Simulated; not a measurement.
# Simulated STM of Ti(0001)-(2x2)-Cl, fcc site, part 2 of 3

Aim: Tersoff-Hamann images and vacuum spectra of Ti(0001)-(2x2)-Cl, fcc site.

Plane-wave DFT, PBEsol, built-in PAW (the session's first sound run).

So far, work function, upper face (eV): step 2 (relaxation) 4.17.

## 3. Band densities for the images

This step: plane-wave DFT, PBEsol, built-in PAW; Tersoff-Hamann images.

In the Tersoff-Hamann model the current follows the density of the states between the Fermi level and the bias, at the tip's place. That density is a faint tail, so the mesh is dense, empty bands are added and converged tightly, and narrow windows give the spectrum.

Input file input.yaml:

```yaml
crystal:
  lattice:
    - [5.9, 0.0, 0.0]
    - [2.95, 5.1095498823, 0.0]
    - [0.0, 0.0, 26.0855749784]
  atoms:
    - { symbol: Ti, position: [0.3333333333, 0.3333333333, 0.3258505901] }
    - { symbol: Ti, position: [0.3333333333, 0.8333333333, 0.3258505901] }
    - { symbol: Ti, position: [0.8333333333, 0.3333333333, 0.3258505901] }
    - { symbol: Ti, position: [0.8333333333, 0.8333333333, 0.3258505901] }
    - { symbol: Ti, position: [0.0, 0.0, 0.4156435121] }
    - { symbol: Ti, position: [0.0, 0.5, 0.4156435121] }
    - { symbol: Ti, position: [0.5, 0.0, 0.4156435121] }
    - { symbol: Ti, position: [0.5, 0.5, 0.4156435121] }
    - { symbol: Ti, position: [0.3307719865, 0.3307719865, 0.505896251] }
    - { symbol: Ti, position: [0.3307719865, 0.8384560271, 0.505896251] }
    - { symbol: Ti, position: [0.8384560271, 0.3307719865, 0.505896251] }
    - { symbol: Ti, position: [0.8333333333, 0.8333333333, 0.5030942248] }
    - { symbol: Ti, position: [-0.0077449602, -0.0077449602, 0.5878937705] }
    - { symbol: Ti, position: [-0.0077449602, 0.5154899204, 0.5878937705] }
    - { symbol: Ti, position: [0.5154899204, -0.0077449602, 0.5878937705] }
    - { symbol: Ti, position: [0.5, 0.5, 0.5852616595] }
    - { symbol: Cl, position: [0.1666666667, 0.1666666667, 0.6534707654] }
kpoints:
  mp_grid: { grid: [12, 12, 1] }
hamiltonian:
  xc: pbesol
scf:
  occupations: { method: fermi_dirac, width: 0.05 }
  convergence: { dr2_threshold: 1.0e-09 }
  n_extra_bands: 33
efield:
  axis: 3
  dipole_correction: true
  ramp_position: 0.97
  ramp_width: 0.06
output:
  band_densities:
    - { e_range: [-0.1, 0] }
    - { e_range: [-0.5, 0] }
    - { e_range: [-1.0, 0] }
    - { e_range: [0, 0.1] }
    - { e_range: [0, 0.5] }
    - { e_range: [0, 1.0] }
    - { e_range: [-2.0, -1.8] }
    - { e_range: [-1.8, -1.6] }
    - { e_range: [-1.6, -1.4] }
    - { e_range: [-1.4, -1.2] }
    - { e_range: [-1.2, -1.0] }
    - { e_range: [-1.0, -0.8] }
    - { e_range: [-0.8, -0.6] }
    - { e_range: [-0.6, -0.4] }
    - { e_range: [-0.4, -0.2] }
    - { e_range: [-0.2, 0.0] }
    - { e_range: [0.0, 0.2] }
    - { e_range: [0.2, 0.4] }
    - { e_range: [0.4, 0.6] }
    - { e_range: [0.6, 0.8] }
    - { e_range: [0.8, 1.0] }
    - { e_range: [1.0, 1.2] }
    - { e_range: [1.2, 1.4] }
    - { e_range: [1.4, 1.6] }
    - { e_range: [1.6, 1.8] }
    - { e_range: [1.8, 2.0] }
  band_residual_tolerance: 0.0001
  dos: { projected: true, e_range: [-5, 4] }
  write_potential: true
  write_density: true
  volumetric_format: npy
```

Started as:

```
$ dft run input.yaml --threads 4 --pin off --max-ram 12288MiB --backend cpu --events-out ev --progress --plain --runs-dir out
```

Numbers of over 12 decimals in the logs are rounded to 6 here.

What it wrote:

```text
[...]
Crystal: 17 atoms, lattice volume = 786.385 Å³
Basis set: ecut = 420 eV, 15267 PW (Γ)
Bands: 133, of which v1, the nominal top of the filled ones, is band 100 counted from 1 (99 counted from 0)
Symmetry: 6 space group operations
[...]
k-points: 19 of 144 (time reversal used)
[...]
SCF iter   1: F=—  HF=-40638.542146 eV  |F-HF|=—  |Δ(HF+E_count)|=         —  Δρ=9.30e-3  dr2=9.07e0  ethr=1.77e-3  p=0.069 e·Å  D=1.60e-2 V/Å  ΔV_dip=-0.42 eV  dr2_dipole=3.75e0  V_vac-E_F(+/−)=3.76/4.18 eV  ⟨swp⟩=9.2  Hψ=11979  notcnv=0  defer=5
[...]
SCF iter  12: F=-40638.428917 eV  HF=-40638.428917 eV  |F-HF|=2.84e-10  |Δ(HF+E_count)|=  3.42e-10  Δρ=1.93e-7  dr2=3.82e-10  ethr=1.00e-12  p=0.061 e·Å  D=1.40e-2 V/Å  ΔV_dip=-0.37 eV  dr2_dipole=7.06e-12  V_vac-E_F(+/−)=4.17/4.54 eV  ⟨swp⟩=18.7  Hψ=8500  notcnv=0
SCF 1 converged in 12 iterations: F = -40638.428917 eV  dr2 = 3.82e-10
[...]
NSCF: frozen V_eff on 19 k-points
efield: sawtooth ramp at fractional position 0.9700 (kept from the solve that this one continues, or follows in the run), width 0.0600; the density the first Hamiltonian is built on has a dipole p = 0.061 e·Å; the dipole correction subtracts the counter field D = 1.40e-2 V/Å, which shifts the + side's vacuum level by -0.37 eV against the − side's; the planar-averaged density in the ramp window peaks in size at 5.9e-6 e/Å³
WARN: The output density's exchange-correlation potential varies sharply where the density is thin. Do not read a vacuum level from v_tot or v_xc, or from such a field of the output density. On a cell that repeats whose density bears no net charge and no dipole along the vacuum's axis use v_es (v_loc + v_h of the components); under efield.dipole_correction with no amplitude use v_es + v_field, which holds any externa [...]
SCF converged after 12 iterations
Free energy (F): -40638.428917 eV
[...]
Internal energy: -40638.170326 eV  (E = F + TS)
E sigma→0 (E₀):  -40638.299621 eV
Entropy (-TS):   -0.258591 eV (-15.211 meV/atom)
Fermi energy:    2.265279 eV
Dipole field:    D = 0.014051 V/Å  (p = 0.061065 e·Å, saw-weighted, corrected)
Work function:   Φ+ = 4.1695 eV   Φ− = 4.5361 eV
[...]
--- Band table (eV; the first three rows and the last of 19) ---
  k-point 0: bands = [... 96 lower, 2.3423, 2.5004, 2.6394, 2.6394, 2.6903, 2.8824, 2.8824, 2.9147, ... 29 higher]
  k-point 1: bands = [... 96 lower, 2.3476, 2.4864, 2.6026, 2.6072, 2.6527, 2.7967, 2.8710, 2.8713, ... 29 higher]
  k-point 2: bands = [... 96 lower, 2.3424, 2.4373, 2.5106, 2.5170, 2.5771, 2.6273, 2.7717, 2.8132, ... 29 higher]
  k-point 18: bands = [... 96 lower, 1.7521, 1.9202, 1.9202, 1.9279, 1.9709, 2.1620, 2.2235, 2.2263, ... 29 higher]
--- Band densities, each state counted as filled ---
  window                                       electrons  max residual (eV)  cut levels
  e_range: [-0.1, 0]                            3.347222             4.9e-6           0
  e_range: [-0.5, 0]                           10.916667             4.9e-6           0
  e_range: [-1, 0]                             25.847222             4.9e-6           0
  e_range: [0, 0.1]                             3.166667             1.4e-5           0
  e_range: [0, 0.5]                            15.750000             2.4e-5           0
  e_range: [0, 1]                              33.875000             3.5e-5           0
  e_range: [-2, -1.8]                           4.013889             7.0e-7           0
  e_range: [-1.8, -1.6]                         4.972222             7.5e-7           0
  e_range: [-1.6, -1.4]                         2.583333             6.8e-7           0
  e_range: [-1.4, -1.2]                         3.944444             7.2e-7           0
  e_range: [-1.2, -1]                           3.902778             8.4e-7           0
  e_range: [-1, -0.8]                           4.861111             9.6e-7           0
  e_range: [-0.8, -0.6]                         8.277778             1.1e-6           0
  e_range: [-0.6, -0.4]                         3.000000             1.6e-6           0
  e_range: [-0.4, -0.2]                         3.861111             2.5e-6           0
  e_range: [-0.2, 0]                            5.847222             4.9e-6           0
  e_range: [0, 0.2]                             6.319444             1.5e-5           0
  e_range: [0.2, 0.4]                           6.722222             2.4e-5           0
  e_range: [0.4, 0.6]                           5.444444             3.0e-5           0
  e_range: [0.6, 0.8]                           7.222222             3.5e-5           0
  e_range: [0.8, 1]                             8.166667             3.4e-5           0
  e_range: [1, 1.2]                             7.125000             3.3e-5           0
  e_range: [1.2, 1.4]                           6.833333             2.9e-6           0
  e_range: [1.4, 1.6]                           4.263889             2.6e-6           0
  e_range: [1.6, 1.8]                           3.458333             3.2e-6           0
  e_range: [1.8, 2]                             5.611111             4.0e-6           0
```

Wall time 3.4 min (4 threads of Arm Neoverse V1, shared host); peak memory 3.7 GiB.

In the SCF lines HF is the Harris–Foulkes energy and dr2 the Hartree energy of the density residual, in eV; the loop may stop once dr2 is under the threshold and the program's other checks hold. Hψ counts applications of the Hamiltonian.

This step gave:

```yaml
energy_at_zero_smearing: -40638.2996 eV
work_function_upper_face: 4.170 eV
work_function_lower_face: 4.536 eV
dipole_along_the_normal: 0.06107 e·Å
decay_constant_at_minus_0p1_v: 1.128 Å⁻¹
decay_constant_at_minus_0p5_v: 1.153 Å⁻¹
decay_constant_at_minus_1_v: 1.181 Å⁻¹
decay_constant_at_plus_0p1_v: 1.124 Å⁻¹
decay_constant_at_plus_0p5_v: 1.106 Å⁻¹
decay_constant_at_plus_1_v: 1.081 Å⁻¹
step_between_the_vacuum_levels: -0.3665 eV
```

Tip height over the top atom over a1 and a2. Constant current at the density 1.062e-06 e/Å^3, sample bias +0.1 V.

Values in Å, 12 rows by 16 columns, each cell a mean:
```
3.53 3.46 3.36 3.25 3.14 3.16 3.26 3.37 3.48 3.54 3.59 3.62 3.64 3.64 3.62 3.59
3.60 3.56 3.51 3.45 3.37 3.35 3.37 3.43 3.51 3.56 3.60 3.62 3.64 3.64 3.64 3.63
3.63 3.62 3.60 3.57 3.52 3.49 3.49 3.51 3.55 3.59 3.61 3.63 3.64 3.64 3.64 3.64
3.62 3.63 3.63 3.62 3.61 3.59 3.58 3.58 3.59 3.61 3.62 3.63 3.63 3.62 3.62 3.62
3.57 3.58 3.60 3.61 3.62 3.62 3.62 3.62 3.62 3.62 3.62 3.62 3.60 3.59 3.58 3.57
3.48 3.49 3.52 3.54 3.58 3.60 3.62 3.63 3.63 3.63 3.61 3.59 3.56 3.53 3.50 3.49
3.32 3.32 3.34 3.39 3.46 3.52 3.57 3.61 3.63 3.63 3.61 3.57 3.51 3.45 3.39 3.34
3.11 3.09 3.10 3.15 3.26 3.38 3.48 3.56 3.61 3.62 3.61 3.58 3.50 3.41 3.30 3.19
2.90 2.83 2.82 2.85 3.00 3.20 3.36 3.48 3.57 3.61 3.62 3.60 3.53 3.43 3.29 3.11
2.99 2.79 2.71 2.70 2.81 3.03 3.24 3.40 3.53 3.59 3.62 3.62 3.58 3.51 3.40 3.24
3.21 3.02 2.83 2.73 2.79 2.99 3.19 3.35 3.49 3.57 3.61 3.63 3.62 3.57 3.50 3.39
3.40 3.26 3.10 2.92 2.87 3.01 3.19 3.34 3.47 3.55 3.60 3.63 3.63 3.61 3.57 3.51
```
Columns: a1 from 0 to 0.95; rows upwards: a2 from 0 to 0.95.

Tip height over the top atom over a1 and a2. Constant current at the density 4.277e-06 e/Å^3, sample bias +0.5 V.

Ten even steps from '_' (2.98 Å) to '@' (3.69 Å):
```
##**++==--::::--==++**##%%@@@@@@@@@@@@%%
%%####++====--====++####%%@@@@@@@@@@@@@@
@@%%####**++++++++**####%%@@@@@@@@@@@@@@
@@@@%%%%##**********##%%%%@@@@@@@@@@@@@@
@@@@@@%%%%############%%%%@@@@@@@@@@@@@@
@@@@@@%%%%%%%%######%%%%%%%%@@@@@@@@@@@@
@@@@@@%%%%%%%%%%%%%%%%%%%%%%%%@@@@@@@@@@
%%%%%%%%%%%%%%%%%%%%%%%%%%%%%%%%%%%%%%%%
######%%%%%%%%%%%%%%%%%%%%%%%%%%%%######
****########%%%%%%%%%%%%%%%%%%########**
++++++++****####%%%%%%%%%%%%####****++++
==========++**####%%%%%%%%%%####**++====
::::::::--==++**####%%%%%%%%####**++==--
..........::--++**##%%%%%%%%%%##**++--::
..________..::==++**##%%%%%%%%##**++==::
..__________..--==**##%%%%%%%%%%##**==--
::..________..::==++##%%%%%%%%%%%%##++==
==::..______..::==++####%%@@@@@@%%####++
++==::..____..::==++**##%%@@@@@@@@%%##**
**++==::......::==++**##%%@@@@@@@@@@%%##
```
Columns: a1 from 0 to 0.95; rows upwards: a2 from 0 to 0.95.

Tip height over the top atom over a1 and a2. Constant current at the density 8.552e-06 e/Å^3, sample bias +1 V.

Ten even steps from '0' (3.17 Å) to '9' (3.71 Å):
```
76532112356789999998
87653222356789999999
88765333356788999999
98776544456778999999
98876554455678899999
98877655555677889999
88877665555667788899
88777666555666777888
77776666655666667777
66666555555555556666
55555555555555555555
33333344555655544333
22222234455665544322
11111123455666554321
00000012355666655321
10000012356677766532
21000012356777777653
32100012356778887765
53210012356788888876
65321012356788999887
```
Columns: a1 from 0 to 0.95; rows upwards: a2 from 0 to 0.95.

Tip height over the top atom over a1 and a2. Constant current at the density 5.123e-06 e/Å^3, sample bias -1 V.

Values in Å, 12 rows by 16 columns, each cell a mean:
```
3.57 3.48 3.39 3.30 3.23 3.24 3.30 3.39 3.50 3.58 3.65 3.69 3.72 3.72 3.69 3.65
3.65 3.58 3.51 3.42 3.34 3.31 3.34 3.40 3.50 3.57 3.64 3.69 3.72 3.73 3.73 3.70
3.68 3.64 3.59 3.52 3.45 3.41 3.40 3.43 3.50 3.56 3.62 3.67 3.71 3.72 3.73 3.72
3.67 3.65 3.62 3.58 3.53 3.49 3.47 3.47 3.50 3.54 3.58 3.62 3.65 3.68 3.69 3.69
3.61 3.60 3.59 3.57 3.54 3.52 3.51 3.50 3.51 3.52 3.54 3.56 3.59 3.60 3.61 3.62
3.52 3.51 3.51 3.50 3.50 3.50 3.51 3.51 3.51 3.51 3.51 3.51 3.51 3.51 3.51 3.52
3.37 3.37 3.37 3.38 3.40 3.43 3.46 3.49 3.51 3.51 3.49 3.47 3.43 3.40 3.38 3.37
3.26 3.26 3.26 3.26 3.28 3.33 3.40 3.46 3.50 3.52 3.51 3.48 3.42 3.35 3.29 3.26
3.20 3.21 3.22 3.21 3.21 3.25 3.33 3.42 3.50 3.53 3.54 3.52 3.46 3.38 3.29 3.22
3.22 3.21 3.22 3.21 3.21 3.23 3.30 3.39 3.49 3.55 3.58 3.58 3.55 3.48 3.39 3.30
3.31 3.25 3.22 3.21 3.21 3.23 3.30 3.39 3.50 3.57 3.62 3.63 3.62 3.58 3.51 3.42
3.44 3.34 3.26 3.21 3.20 3.23 3.30 3.39 3.50 3.58 3.64 3.67 3.68 3.66 3.61 3.54
```
Columns: a1 from 0 to 0.95; rows upwards: a2 from 0 to 0.95.

Density over a1 and a2. Constant height 3.5 Å over the top atom, sample bias +1 V.

Ten even steps from '_' (0.38 × 1e-5 e/Å³) to '@' (1.36 × 1e-5 e/Å³):
```
**++--::........::--++**##%%@@@@@@@@%%##
##**++--::::..::::--++**##%%@@@@@@@@@@%%
%%##**==--::::::::--==**##%%@@@@@@@@@@@@
%%##**++==----::----==++**##%%@@@@@@@@@@
%%%%##**++==--------==++**##%%%%@@@@@@@@
%%%%##**++++====--====++++**##%%%%@@@@@@
%%####****++============++****####%%%%%%
####****++++++==========++++++****######
******++++++================++++++******
++++++==============================++++
--------------================----------
::::::::::::------==========------::::::
..........::::::--============--::::::..
..______......::----====++====----::....
____________..::::--==++++++++==--::::..
..__________....::--==++++**++++==--::..
..____________..::--==++********++==--::
::..__________..::--++****######****++--
--::..________..::--++**####%%%%####**++
++--::....__....::--++**##%%%%%%%%%%##**
```
Columns: a1 from 0 to 0.95; rows upwards: a2 from 0 to 0.95.

The local density of states 4 A over the top atom by energy, zero at the Fermi level; values in e/(Å³ eV):

```tsv
energy (eV)	mean over the cell	over Cl (atom 17)	over Ti (atom 13)
-1.90	5.2e-7	1.5e-6	6.2e-7
-1.70	4.7e-7	1.6e-6	5.7e-7
-1.50	2.2e-7	7.0e-7	2.6e-7
-1.30	2.0e-7	6.4e-7	2.2e-7
-1.10	2.6e-7	9.4e-7	2.9e-7
-0.90	3.5e-7	3.5e-7	3.3e-7
-0.70	7.9e-7	1.6e-6	8.3e-7
-0.50	1.1e-6	2.3e-7	1.2e-6
-0.30	2.6e-6	5.2e-7	2.5e-6
-0.10	2.9e-6	6.0e-7	2.8e-6
-0.05	3.4e-6	7.1e-7	3.2e-6
0.05	3.4e-6	9.0e-7	3.1e-6
0.10	2.6e-6	7.5e-7	2.4e-6
0.30	3.7e-6	1.3e-6	3.4e-6
0.50	2.3e-6	8.9e-7	2.6e-6
0.70	3.0e-6	1.1e-6	3.5e-6
0.90	2.8e-6	2.6e-6	2.9e-6
1.10	3.7e-6	3.5e-6	3.1e-6
1.30	4.4e-6	3.2e-6	4.2e-6
1.50	4.4e-6	9.4e-6	4.7e-6
1.70	7.1e-6	1.9e-5	7.8e-6
```

States from -0.5 to 0 eV. Table of planar mean of the window's density by height over the top atom:

```tsv
height over the top atom (Å)	planar mean of the window's density (e/Å³)
1.50	4.4e-4
1.75	2.4e-4
2.00	1.3e-4
2.25	7.3e-5
2.50	4.0e-5
2.75	2.3e-5
3.00	1.3e-5
3.25	7.1e-6
3.50	4.0e-6
3.75	2.2e-6
4.00	1.2e-6
4.25	7.0e-7
4.50	4.0e-7
4.75	2.2e-7
5.00	1.3e-7
5.25	7.1e-8
5.50	4.0e-8
5.75	2.3e-8
6.00	1.3e-8
6.25	7.4e-9
6.50	4.2e-9
6.75	2.4e-9
7.00	1.3e-9
7.25	8.0e-10
```

Projected DOS per atom over height of the atomic layer and energy from the Fermi level. Layers: Ti4 Ti4 Ti4 Ti4 Cl from below.

Ten even steps from '0' (0.01 states/eV) to '9' (3.00 states/eV), each cell a mean:
```
33220
76660
56990
76560
95450
94360
52240
55450
54550
43330
23320
34540
23320
23320
11110
11100
01000
00000
00000
00000
00000
00000
```
Columns: height of the atomic layer (Å) from 8.5 to 17.0 (not evenly spaced); rows upwards: energy from the Fermi level (eV) from -4.97 to 1.68.

Band density in the ca plane at fractional y = 0.331, with atoms of Ti within 0.2 Å of it.

Ten steps, logarithmic in the rise over the least value, from '0' (0.00 Å⁻³) to '9' (0.14 Å⁻³), each cell a mean:
```
67643222343455554333332110000000000000000000
89853212344457874333433210000000000000000000
99853212344468874333433211000000000000000000
89743212344467764333443321000000000000000000
66533223344444443333444321000000000000000000
54433333333332222233444321100000000000000000
44333344333332112233454321100000000000000000
54433333333333222233444321000000000000000000
77633222344445543333443321000000000000000000
89743212344467774333443221000000000000000000
99853212344468874333433210000000000000000000
89753222344457774333432210000000000000000000
66543223333445444333332110000000000000000000
54433333333333233333321122100000000000000000
44333344333333222233321222100000000000000000
55433333333333333333321121100000000000000000
```
Columns run along c (16.0 Å, from fractional 0.31 to 0.93 of the cell), rows up along a (5.9 Å). Atoms in or near the plane, at fractional coordinates: Ti at (0.33, 0.33), Ti at (0.33, 0.83), Ti at (0.51, 0.33), Ti at (0.51, 0.84).

Band density in the ca plane at fractional y = 0.331, with atoms of Ti within 0.2 Å of it.

Values in Å⁻³, 9 rows by 16 columns, each cell a mean:
```
0.17 0.03 0.01 0.02 0.05 0.08 0.02 0.02 0.01 0.00 0.00 0.00 0.00 0.00 0.00 0.00
0.33 0.04 0.01 0.02 0.08 0.15 0.02 0.02 0.01 0.00 0.00 0.00 0.00 0.00 0.00 0.00
0.10 0.02 0.02 0.02 0.03 0.04 0.02 0.03 0.02 0.00 0.00 0.00 0.00 0.00 0.00 0.00
0.03 0.02 0.02 0.02 0.01 0.01 0.02 0.05 0.03 0.00 0.00 0.00 0.00 0.00 0.00 0.00
0.07 0.02 0.02 0.02 0.02 0.03 0.02 0.03 0.02 0.00 0.00 0.00 0.00 0.00 0.00 0.00
0.30 0.03 0.01 0.02 0.07 0.13 0.02 0.02 0.01 0.00 0.00 0.00 0.00 0.00 0.00 0.00
0.22 0.03 0.01 0.02 0.06 0.10 0.02 0.02 0.01 0.00 0.00 0.00 0.00 0.00 0.00 0.00
0.04 0.02 0.02 0.02 0.02 0.02 0.02 0.02 0.01 0.01 0.00 0.00 0.00 0.00 0.00 0.00
0.03 0.02 0.02 0.02 0.02 0.02 0.02 0.02 0.01 0.01 0.00 0.00 0.00 0.00 0.00 0.00
```
Columns run along c (16.0 Å, from fractional 0.31 to 0.93 of the cell), rows up along a (5.9 Å). Atoms in or near the plane, at fractional coordinates: Ti at (0.33, 0.33), Ti at (0.33, 0.83), Ti at (0.51, 0.33), Ti at (0.51, 0.84).

Band density in the ca plane at fractional y = 0.331, with atoms of Ti within 0.2 Å of it.

Ten steps, logarithmic in the rise over the least value, from '0' (0.00 Å⁻³) to '9' (0.83 Å⁻³), each cell a mean:
```
67654455544456654344432110000000000000000000
99865555544468874444432110000000000000000000
99865555544468985444433210000000000000000000
88755555544467864444443221000000000000000000
66544455444445554444444321000000000000000000
44443445444444444444554321000000000000000000
44433345443333444444554321100000000000000000
54444445444444444444554321000000000000000000
67654455544456654444443321000000000000000000
99865555544468875444433211000000000000000000
99865555544468985444433210000000000000000000
88755555544468874444432110000000000000000000
66544455444445654344432111000000000000000000
44433445444444444444432122100000000000000000
44333345443444444434432222100000000000000000
54443445444444444444432121100000000000000000
```
Columns run along c (16.0 Å, from fractional 0.31 to 0.93 of the cell), rows up along a (5.9 Å). Atoms in or near the plane, at fractional coordinates: Ti at (0.33, 0.33), Ti at (0.33, 0.83), Ti at (0.51, 0.33), Ti at (0.51, 0.84).

By hand: a state at energy E under a flat barrier decays with κ = 0.512 √(barrier in eV) Å⁻¹. For the window at +0.1 V the mean barrier is 4.17 − (+0.05) = 4.12 eV, so κ = 1.04 Å⁻¹ for states at the zone centre; the fit gives 1.12 Å⁻¹. It is larger, as for states with momentum along the surface, which decay faster.

Over the biases and setpoints the corrugation runs from 0.54 to 1.0 Å.

(Continued in part 3 of 3.)

[Logs are printed without paths, hosts, clocks, repeated set-up lines and the standing remarks that a program may print on its own settings, such as how far it seeks lower states.]

[Hosts, paths, dates, database ids (printed as entryN), source tags and the programs' standing remarks are cut or masked in the printed files.]
